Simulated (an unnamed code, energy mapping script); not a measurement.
# MnN in the zinc-blende structure: energy mapping under PBEsol, part 2 of 2

Aim: the exchange couplings of MnN in the zinc-blende structure from the energies of a few collinear orders, and the ordering temperature that they give.

PBEsol; plane waves, collinear spin, no spin–orbit coupling.

So far. Step 5 (Compensated +− start in cell B (4 atoms)): The run ends antiferromagnetic, 100.89 meV a magnetic atom below the parallel order of its cell (energies taken at zero occupation width, not the printed F). Step 6 (Parallel start in cell C (6 atoms)): The run ends ferromagnetic. For each magnetic atom its energy differs from the parallel run of the first cell by 0.22 meV, an error that one common reference would have brought in.

In doubt: warnings of the run leave room for a lower electronic state (steps 8, 10), so energies may not be the lowest and differences between runs may mislead.

### Step 7. Run 6 (uncompensated ++−; cell C, 6 atoms)

This order reverses 5.33 of the 12 neighbours at 3.32 Å, 1.33 of the 6 neighbours at 4.70 Å and 16 of the 24 neighbours at 5.75 Å, counted for an average magnetic atom.

Input file input.yaml:

```yaml
crystal:
  lattice:
    - [0.0, 2.349605873, 2.349605873]
    - [0.0, 2.349605873, -2.349605873]
    - [-7.048817619, -2.349605873, 0.0]
  atoms:
    - { symbol: Mn, position: [0.0, 0.0, 0.0], spin: 4.5 }
    - { symbol: Mn, position: [0.333333333, 0.333333333, 0.666666667], spin: 4.5 }
    - { symbol: Mn, position: [0.666666667, 0.666666667, 0.333333333], spin: -4.5 }
    - { symbol: "N", position: [0.416666667, 0.916666667, 0.833333333] }
    - { symbol: "N", position: [0.75, 0.25, 0.5] }
    - { symbol: "N", position: [0.083333333, 0.583333333, 0.166666667] }
magnetization:
  spin_polarized: true
kpoints:
  mp_grid: { grid: [11, 11, 11] }
hamiltonian:
  xc: pbesol
scf:
  occupations: { method: fermi_dirac, width: 0.05 }
output:
  eigenvalues: true
```

Run with:

```bash
$ dft run input.yaml --threads 4 --pin off --max-ram 8192MiB --backend cpu --events-out ev --progress --plain --runs-dir out
```

Numbers of over 12 decimals in the logs are rounded to 6 here.

Output:

```text
[...]
Crystal: 6 atoms, lattice volume = 77.828 Å³
Basis set: ecut = 420 eV, 1531 PW (Γ)
Bands: 45, of which v1, the nominal top of the filled ones, is band 30 counted from 1 (29 counted from 0)
Symmetry: 8 space group operations
[...]
k-points: 126 of 1331 (time reversal used)
[...]
Starting moments: Σ|m| = 13.5 μB on 3 of 6 sites
[...]
k-point 0 ↑: bands = [... 26 lower, 7.7832, 7.7955, 8.9796, 10.1608, 10.1608, 10.7512, 11.0949, 11.0949, ... 11 higher]
  k-point 1 ↑: bands = [... 26 lower, 7.7951, 7.8001, 8.9484, 10.1190, 10.1190, 10.7159, 11.1413, 11.1413, ... 11 higher]
  k-point 2 ↑: bands = [... 26 lower, 7.7942, 7.8514, 8.8583, 10.0207, 10.0207, 10.6392, 11.2530, 11.2530, ... 11 higher]
  k-point 125 ↓: bands = [... 26 lower, 8.5857, 8.9949, 9.0102, 9.6346, 10.8380, 10.8716, 11.1393, 11.3398, ... 11 higher]
[key lines of the parts left out:]
SCF converged after 14 iterations
Magnetization: 3.3373 μB (31.6687 up, 28.3313 down)
Free energy (F): -12741.608080 eV
Fermi energy:    9.923377 eV
```

Run time: 35 s. Hardware: 4 threads of Arm Neoverse V1, shared host; peak memory 0.8 GiB; 2.3 min of CPU time.

The run ends ferrimagnetic, 82.00 meV a magnetic atom below the parallel order of its cell (energies taken at zero occupation width, not the printed F).

### Step 8. Parallel start in cell D (6 atoms)

A new cell needs its own zero of energy.

This run holds the same structure in another cell (b 3.323 → 4.699 Å, c 7.430 → 5.755 Å, α 102.9 → 114.1°, β 102.9 → 106.8°).

input.yaml, the sections that differ from step 7:

```yaml
crystal:
  lattice:
    - [0.0, -2.349605873, -2.349605873]
    - [-4.699211746, 0.0, 0.0]
    - [2.349605873, 4.699211746, -2.349605873]
  atoms:
    - { symbol: Mn, position: [0.666666667, 0.666666667, 0.333333333], spin: 4.5 }
    - { symbol: Mn, position: [0.333333333, 0.333333333, 0.666666667], spin: 4.5 }
    - { symbol: Mn, position: [0.0, 0.0, 0.0], spin: 4.5 }
    - { symbol: "N", position: [0.166666667, 0.416666667, 0.333333333] }
    - { symbol: "N", position: [0.833333333, 0.083333333, 0.666666667] }
    - { symbol: "N", position: [0.5, 0.75, 0.0] }
# magnetization, kpoints, hamiltonian, scf, output: as in step 7
```

Output:

```text
[...]
Crystal: 6 atoms, lattice volume = 77.828 Å³
Basis set: ecut = 420 eV, 1543 PW (Γ)
Bands: 45, of which v1, the nominal top of the filled ones, is band 30 counted from 1 (29 counted from 0)
Symmetry: 12 space group operations
[...]
k-points: 216 of 1331 (time reversal used)
[...]
Starting moments: Σ|m| = 13.5 μB on 3 of 6 sites
[...]
k-point 0 ↑: bands = [... 26 lower, 7.5726, 7.5729, 7.6807, 7.6807, 8.8375, 8.8375, 9.1643, 9.1643, ... 11 higher]
  k-point 1 ↑: bands = [... 26 lower, 7.5740, 7.5850, 7.6085, 7.7509, 8.6108, 9.0642, 9.1346, 9.2693, ... 11 higher]
  k-point 2 ↑: bands = [... 26 lower, 7.5416, 7.5788, 7.7928, 7.8132, 8.4630, 9.1273, 9.3588, 9.4184, ... 11 higher]
  k-point 215 ↓: bands = [... 26 lower, 10.7811, 10.7811, 10.9979, 11.0994, 11.1002, 11.3651, 11.3651, 12.0059, ... 11 higher]
[key lines of the parts left out:]
SCF converged after 13 iterations
Magnetization: 9.4815 μB (34.7407 up, 25.2593 down)
Free energy (F): -12741.359972 eV
Fermi energy:    10.140780 eV
```

Wall time 61 s (4 threads); peak memory 1.1 GiB.

The run ends ferromagnetic. For each magnetic atom its energy differs from the parallel run of the first cell by 0.29 meV, an error that one common reference would have brought in.

### Step 9. Order 8: uncompensated ++−, cell D of 6 atoms

This order reverses 6.67 of the 12 neighbours at 3.32 Å, 2.67 of the 6 neighbours at 4.70 Å and 8 of the 24 neighbours at 5.75 Å, counted for an average magnetic atom.

Changes to input.yaml since step 8:

```diff
@@ -8,3 +8,3 @@
     - { symbol: Mn, position: [0.333333333, 0.333333333, 0.666666667], spin: 4.5 }
-    - { symbol: Mn, position: [0.0, 0.0, 0.0], spin: 4.5 }
+    - { symbol: Mn, position: [0.0, 0.0, 0.0], spin: -4.5 }
     - { symbol: "N", position: [0.166666667, 0.416666667, 0.333333333] }
```

Output:

```text
[...]
Crystal: 6 atoms, lattice volume = 77.828 Å³
Basis set: ecut = 420 eV, 1543 PW (Γ)
Bands: 45, of which v1, the nominal top of the filled ones, is band 30 counted from 1 (29 counted from 0)
Symmetry: 4 space group operations
[...]
k-points: 216 of 1331 (time reversal used)
[...]
Starting moments: Σ|m| = 13.5 μB on 3 of 6 sites
[...]
k-point 0 ↑: bands = [... 26 lower, 7.7061, 8.1879, 8.3041, 9.0137, 9.6245, 9.9986, 10.2831, 11.1192, ... 11 higher]
  k-point 1 ↑: bands = [... 26 lower, 7.7437, 8.1582, 8.4065, 8.9668, 9.6417, 10.0460, 10.2795, 11.0606, ... 11 higher]
  k-point 2 ↑: bands = [... 26 lower, 7.7975, 8.0766, 8.6663, 8.8569, 9.6887, 10.1593, 10.2910, 10.9271, ... 11 higher]
  k-point 215 ↓: bands = [... 26 lower, 8.7700, 8.8562, 9.2914, 10.6320, 10.6922, 10.9528, 11.0476, 11.2026, ... 11 higher]
[key lines of the parts left out:]
SCF converged after 13 iterations
Magnetization: 2.9062 μB (31.4531 up, 28.5469 down)
Free energy (F): -12741.633128 eV
Fermi energy:    9.856014 eV
```

Run time: 60 s. Hardware: 4 threads; peak memory 1.2 GiB.

The run ends ferrimagnetic, 91.43 meV a magnetic atom below the parallel order of its cell (energies taken at zero occupation width, not the printed F).

### Step 10. Order 9: parallel, cell E of 6 atoms

The parallel order again, as the reference for this cell.

This run holds the same structure in another cell (b 4.699 → 3.323 Å, c 5.755 → 8.139 Å, α 114.1 → 90.0°, β 106.8 → 90.0°, γ 90.0 → 120.0°).

Input file input.yaml:

```yaml
crystal:
  lattice:
    - [0.0, 2.349605873, 2.349605873]
    - [-2.349605873, 0.0, -2.349605873]
    - [-4.699211746, -4.699211746, 4.699211746]
  atoms:
    - { symbol: Mn, position: [0.0, 0.0, 0.0], spin: 4.5 }
    - { symbol: Mn, position: [0.333333333, 0.666666667, 0.666666667], spin: 4.5 }
    - { symbol: Mn, position: [0.666666667, 0.333333333, 0.333333333], spin: 4.5 }
    - { symbol: "N", position: [0.333333333, 0.666666667, 0.916666667] }
    - { symbol: "N", position: [0.666666667, 0.333333333, 0.583333333] }
    - { symbol: "N", position: [0.0, 0.0, 0.25] }
magnetization:
  spin_polarized: true
kpoints:
  mp_grid: { grid: [12, 12, 5] }
hamiltonian:
  xc: pbesol
scf:
  occupations: { method: fermi_dirac, width: 0.05 }
output:
  eigenvalues: true
```

Output:

```text
[...]
Crystal: 6 atoms, lattice volume = 77.828 Å³
Basis set: ecut = 420 eV, 1539 PW (Γ)
Bands: 45, of which v1, the nominal top of the filled ones, is band 30 counted from 1 (29 counted from 0)
Symmetry: 18 space group operations
[...]
k-points: 81 of 720 (time reversal used)
[...]
Starting moments: Σ|m| = 13.5 μB on 3 of 6 sites
[...]
k-point 0 ↑: bands = [... 26 lower, 7.6541, 7.6541, 7.6541, 7.6541, 9.3163, 9.3163, 11.4063, 11.4063, ... 11 higher]
  k-point 1 ↑: bands = [... 26 lower, 7.5830, 7.5830, 7.7445, 7.7445, 8.7451, 10.0012, 11.1910, 11.1910, ... 11 higher]
  k-point 2 ↑: bands = [... 26 lower, 7.5521, 7.5521, 7.8097, 7.8097, 8.4131, 10.6818, 11.0620, 11.0620, ... 11 higher]
  k-point 80 ↓: bands = [... 26 lower, 9.8371, 10.7767, 10.7767, 10.7767, 11.3635, 11.3635, 11.3635, 12.0095, ... 11 higher]
[key lines of the parts left out:]
SCF converged after 13 iterations
Magnetization: 9.5024 μB (34.7512 up, 25.2488 down)
Free energy (F): -12741.358947 eV
Fermi energy:    10.142366 eV
```

It took 20 s on 4 threads; peak memory 0.6 GiB.

The run ends ferromagnetic. For each magnetic atom its energy differs from the parallel run of the first cell by 0.45 meV, an error that one common reference would have brought in.

### Step 11. Run 10 (uncompensated ++−; cell E, 6 atoms)

This order reverses 4 of the 12 neighbours at 3.32 Å, 4 of the 6 neighbours at 4.70 Å and 12 of the 24 neighbours at 5.75 Å, counted for an average magnetic atom.

Changes to input.yaml since step 10:

```diff
@@ -8,3 +8,3 @@
     - { symbol: Mn, position: [0.333333333, 0.666666667, 0.666666667], spin: 4.5 }
-    - { symbol: Mn, position: [0.666666667, 0.333333333, 0.333333333], spin: 4.5 }
+    - { symbol: Mn, position: [0.666666667, 0.333333333, 0.333333333], spin: -4.5 }
     - { symbol: "N", position: [0.333333333, 0.666666667, 0.916666667] }
```

Output:

```text
[...]
Crystal: 6 atoms, lattice volume = 77.828 Å³
Basis set: ecut = 420 eV, 1539 PW (Γ)
Bands: 45, of which v1, the nominal top of the filled ones, is band 30 counted from 1 (29 counted from 0)
Symmetry: 6 space group operations
[...]
k-points: 81 of 720 (time reversal used)
[...]
Starting moments: Σ|m| = 13.5 μB on 3 of 6 sites
[...]
k-point 0 ↑: bands = [... 26 lower, 7.7964, 7.7964, 9.3348, 10.6568, 10.6741, 10.6741, 11.5857, 11.5857, ... 11 higher]
  k-point 1 ↑: bands = [... 26 lower, 7.8185, 7.8185, 9.2109, 10.6938, 10.6938, 10.8086, 11.5072, 11.5072, ... 11 higher]
  k-point 2 ↑: bands = [... 26 lower, 7.8498, 7.8498, 9.0472, 10.7311, 10.7311, 11.0234, 11.3960, 11.3960, ... 11 higher]
  k-point 80 ↓: bands = [... 26 lower, 8.8595, 9.1557, 9.3790, 10.0203, 10.1982, 10.7866, 11.2113, 11.3329, ... 11 higher]
[key lines of the parts left out:]
SCF converged after 15 iterations
Magnetization: 3.4081 μB (31.7041 up, 28.2959 down)
Free energy (F): -12741.582532 eV
Fermi energy:    10.065632 eV
```

Elapsed: 22 s, on 4 threads; peak memory 0.62 GiB.

The run ends ferrimagnetic, 74.79 meV a magnetic atom below the parallel order of its cell (energies taken at zero occupation width, not the printed F).

### Step 12. From energies to couplings

Each energy difference is a sum of couplings weighted by the pairs that the order reverses. A few near shells are fitted to the differences by least squares. Energies are those extrapolated to zero occupation width, not the free energies F.

The orders side by side; each is measured from the parallel order in the same cell and on the same mesh:

| order | atoms | energy (meV a magnetic atom) | moments (μB) | moments kept as typed | opposed neighbours at 3.32, 4.70, 5.75 Å |
| --- | --- | --- | --- | --- | --- |
| parallel in cell A | 4 | 0.00 | 2.84 | yes | 0, 0, 0 |
| compensated +− in cell A | 4 | -84.91 | 2.72 | yes | 8, 0, 16 |
| parallel in cell B | 4 | 0.00 | 2.84 | yes | 0, 0, 0 |
| compensated +− in cell B | 4 | -100.89 | 2.84 | yes | 6, 6, 12 |
| parallel in cell C | 6 | 0.00 | 2.84 | yes | 0, 0, 0 |
| uncompensated ++− in cell C | 6 | -82.00 | 2.79 to 2.88 | yes | 5.33, 1.33, 16 |
| parallel in cell D | 6 | 0.00 | 2.84 | yes | 0, 0, 0 |
| uncompensated ++− in cell D | 6 | -91.43 | 2.77 to 2.83 | yes | 6.67, 2.67, 8 |
| parallel in cell E | 6 | 0.00 | 2.85 | yes | 0, 0, 0 |
| uncompensated ++− in cell E | 6 | -74.79 | 2.90 to 2.99 | yes | 4, 4, 12 |

Couplings from the energies, with E = −Σ J e·e over ordered pairs:

| pair | distance (Å) | neighbours | J (meV) |
| --- | --- | --- | --- |
| Mn–Mn | 3.32 | 12 | -4.17 |
| Mn–Mn | 4.70 | 6 | -2.92 |
| Mn–Mn | 5.75 | 24 | -0.599 |
| Mn–Mn | 6.65 | 12 | -0.796 |

These orders cannot tell some unfitted shells from fitted ones: the value at 3.32 Å holds J(3.32) + 4 J(8.79); other unfitted shells add to the values wholly or in part.

Adding the shell at 7.43 Å gives -4.5, -3.1, -0.65, -0.74 and 0.22 meV and a mean-field temperature of 103 K, an exact solve that tests nothing.

In mean field these couplings order at 95.4 K, and give a Curie–Weiss temperature of -708 K.

### Step 13. Monte Carlo

Mean field ignores fluctuations and overstates the ordering temperature, so the model is also sampled. The heat capacity peaks where order sets in.

Classical unit spins with these couplings on 8×8×4 copies of a cell that holds the lowest order (512 spins), heat-bath sweeps, cooled from random directions, 831 sweeps to settle and 2493 measured at each temperature, averaged over 4 runs.

| T (K) | order along the lowest pattern | net moment | heat capacity (k_B a spin) |
| --- | --- | --- | --- |
| 11.4 | 0.02 | 0.00 | 1.20 |
| 15.5 | 0.02 | 0.01 | 1.31 |
| 19.6 | 0.03 | 0.01 | 1.24 |
| 31.8 | 0.04 | 0.01 | 0.83 |
| 39.9 | 0.04 | 0.01 | 0.69 |
| 48.0 | 0.04 | 0.01 | 0.58 |
| 60.2 | 0.04 | 0.01 | 0.45 |
| 68.3 | 0.04 | 0.01 | 0.41 |
| 76.5 | 0.04 | 0.01 | 0.36 |
| 84.6 | 0.04 | 0.01 | 0.33 |
| 96.8 | 0.04 | 0.01 | 0.28 |
| 105 | 0.04 | 0.01 | 0.27 |

The smoothed heat capacity peaks at 15.5 K. The order column follows one pattern alone; equivalent domains or another pattern share the rest.

### Step 14. Against another level

The first set of orders, under PBE+U (4 eV), took 20 min of CPU time summed over its finished orders (seed run apart), these 19 min.

| quantity | this set | first set |
| --- | --- | --- |
| J at 3.32 Å, meV | -4.17 | 19.9 |
| J at 4.70 Å, meV | -2.92 | -3.32 |
| J at 5.75 Å, meV | -0.599 | -0.303 |
| J at 6.65 Å, meV | -0.796 | -1.60 |
| ordering temperature, mean field, K | 95.4 | 1490 |
| heat-capacity peak, Monte Carlo, K | 15.5 | 1001 |

The coupling that led in the first set goes from 19.9 to -4.17 meV.

### Step 15. Results

| Quantity | Value |
| --- | --- |
| lowest order tried | compensated +− in cell B |
| largest fitted value (a combination of shells), Mn–Mn at 3.32 Å | -4.17 meV |
| ordering temperature, mean field | 95.4 K |
| heat-capacity peak, Monte Carlo | 15.5 K |

Of the orders tried, MnN in the zinc-blende structure prefers the order “compensated +− in cell B” under PBEsol, with 6 of 12 neighbours at 3.32 Å, 6 of 6 neighbours at 4.70 Å and 12 of 24 neighbours at 5.75 Å opposed, and the heat capacity of the fitted model peaks near 16 K (Monte Carlo, classical spins). The coupling at 3.32 Å is -0.21 times that of the first set, at 0.96 times the CPU time. The largest fitted value is -4.2 meV, at 3.32 Å. It is a combination of shells that these orders cannot split, so neither its size nor its sign can be laid on that pair alone. The orders also reverse pairs at 7.43 Å, which are not fitted, so the fitted values hold their part too. With 5 differences for 4 couplings the fit misses by 2.7 meV at most, a small part of the spread. In the fitted orders moments change by up to 4.9 % against the parallel run of the same cell, so their size stays put. Every order is gapless on its mesh at this level. In a metal exchange reaches farther, and a short model of fixed moments is less apt; where the compound is in fact an insulator, these couplings come from a wrongly metallic state. Monte Carlo puts the peak at 0.16 of the mean-field temperature, low enough to point to frustration or weakly coupled layers or chains. In tests on simple cubic and body-centred models such peaks lay 5 to 6 % under the bulk value. On cooling, the order along the one computed pattern stays at or under 0.04: the model settles in an equivalent domain, a degenerate mixture or another order. The Curie–Weiss temperature is 46 times the peak temperature in size, a mark of frustration. The cell was built from a prototype and relaxed; a distortion that needs a larger cell, or another structure that the compound may prefer, is not captured.

[Logs and program files are shortened in this print: banners, set-up blocks, solver, clock and traceback lines can be left out without a mark of their own.]

[Logs are printed without paths, hosts, clocks, repeated set-up lines and the standing remarks that a program may print on its own settings, such as how far it seeks lower states.]

[Hosts, paths, dates, database ids (printed as entryN), source tags and the programs' standing remarks are cut or masked in the printed files.]

[Where a cell is said to come from a database of computed structures, the database is the Materials Project.]
